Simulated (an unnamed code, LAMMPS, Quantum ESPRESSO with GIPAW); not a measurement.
# Al8Ba4O16: 27Al MQMAS, from peak positions to sites

The model is an aluminate glass of 28 atoms, Al8Ba4O16, relaxed by DFT; shifts by GIPAW (PBE, against aqueous Al3+), field gradients by PAW. The triple-quantum MAS spectrum is simulated at 9.4 T (104.4 MHz, spin 5/2), sheared, with both axes in ppm so that δ_F1 = δ_iso − (10/17) δ_QIS and the centre of gravity δ_F2 = δ_iso + δ_QIS.

```
ridge  atoms  δ_F1 (ppm)  δ_F2 (ppm)
    1      1      116.20       36.83
    2      1      111.17       26.41
    3      1       95.61       33.58
    4      1       93.70       34.99
    5      1       87.45       62.17
    6      1       79.83       64.19
    7      1       73.45       -4.57
    8      1       53.32       27.41
```

**Question.** Find δ_iso and P_Q for each ridge.

δ_iso = (17 δ_F1 + 10 δ_F2) / 27 and δ_QIS = (17/27)(δ_F2 − δ_F1) = −6000 (P_Q/ν0)² ppm, with P_Q = |C_Q| (1 + η²/3)^½.

```
ridge  δ_iso (ppm)  P_Q (MHz)  surroundings in the model  mean bond (Å)  bridge angle (°)
    1         86.8       9.52                      Al[4]          1.761               136
    2         79.8       9.84                      Al[4]          1.768               111
    3         72.6       8.42                      Al[4]          1.789               140
    4         72.0       8.19                      Al[4]          1.829                 -
    5         78.1       5.38                      Al[4]          1.790               150
    6         74.0       4.23                      Al[4]          1.793               141
    7         44.6       9.44                      Al[5]          1.910                92
    8         43.7       5.44                      Al[5]          1.887               113
```

The last columns come from the model and can't be read from the spectrum alone. Sites with P_Q over about 8 MHz are hard to excite and would be weak in a measured spectrum. By surroundings the 27Al shifts are Al[4]: 72.0 to 86.8; Al[5]: 43.7 to 44.6 ppm. Over the 6 sites of class Al[4], δ_iso falls with the mean bond length, by 1.9 ppm for each 0.01 Å (correlation -0.82; few points, so a rough guide). A cell this small, quenched at 20 K/ps, samples local units but gives no reliable shares of them. Strain and the lack of motion tend to raise the couplings of tetrahedral and modifier sites above measured ones. Non-bridging oxygen on aluminium is rare in real glasses unless modifiers are in large excess, and a fast quench makes more of it. In tests on four oxide crystals this set-up gave field gradients 4 to 9 % above those of a second PAW code at oxygen, and 6 % below at Al in corundum. Spin-orbit coupling is missing, which matters for the heavy atoms and their light neighbours. The k mesh (2×2×2, shifted) is coarse and was not converged for this cell. The reference line of 27Al has a scatter of 4.0 ppm.

Measured cost of this study's runs, whether or not they are used above (PBE, BaAl2O4, 28 atoms, k-mesh 2×2×2), on shared hosts:

| program | run | cutoff | hardware | wall time |
| --- | --- | --- | --- | --- |
| unnamed code | SCF and fields at the nuclei | 420 eV | 8 threads of Arm Neoverse V1 | 6.2 s |

Each time is that of one step. Some steps read the files of earlier runs, which need not all be listed here.

[Logs are printed without paths, hosts, clocks, repeated set-up lines and the standing remarks that a program may print on its own settings, such as how far it seeks lower states.]

[Hosts, paths, dates, database ids (printed as entryN), source tags and the programs' standing remarks are cut or masked in the printed files.]

[Where a shifted k mesh is named, it is that of the shielding runs; field gradients and relaxations by the unnamed code can have run on the unshifted mesh.]

[This study's Quantum ESPRESSO runs used a patched development version (8.0dev).]
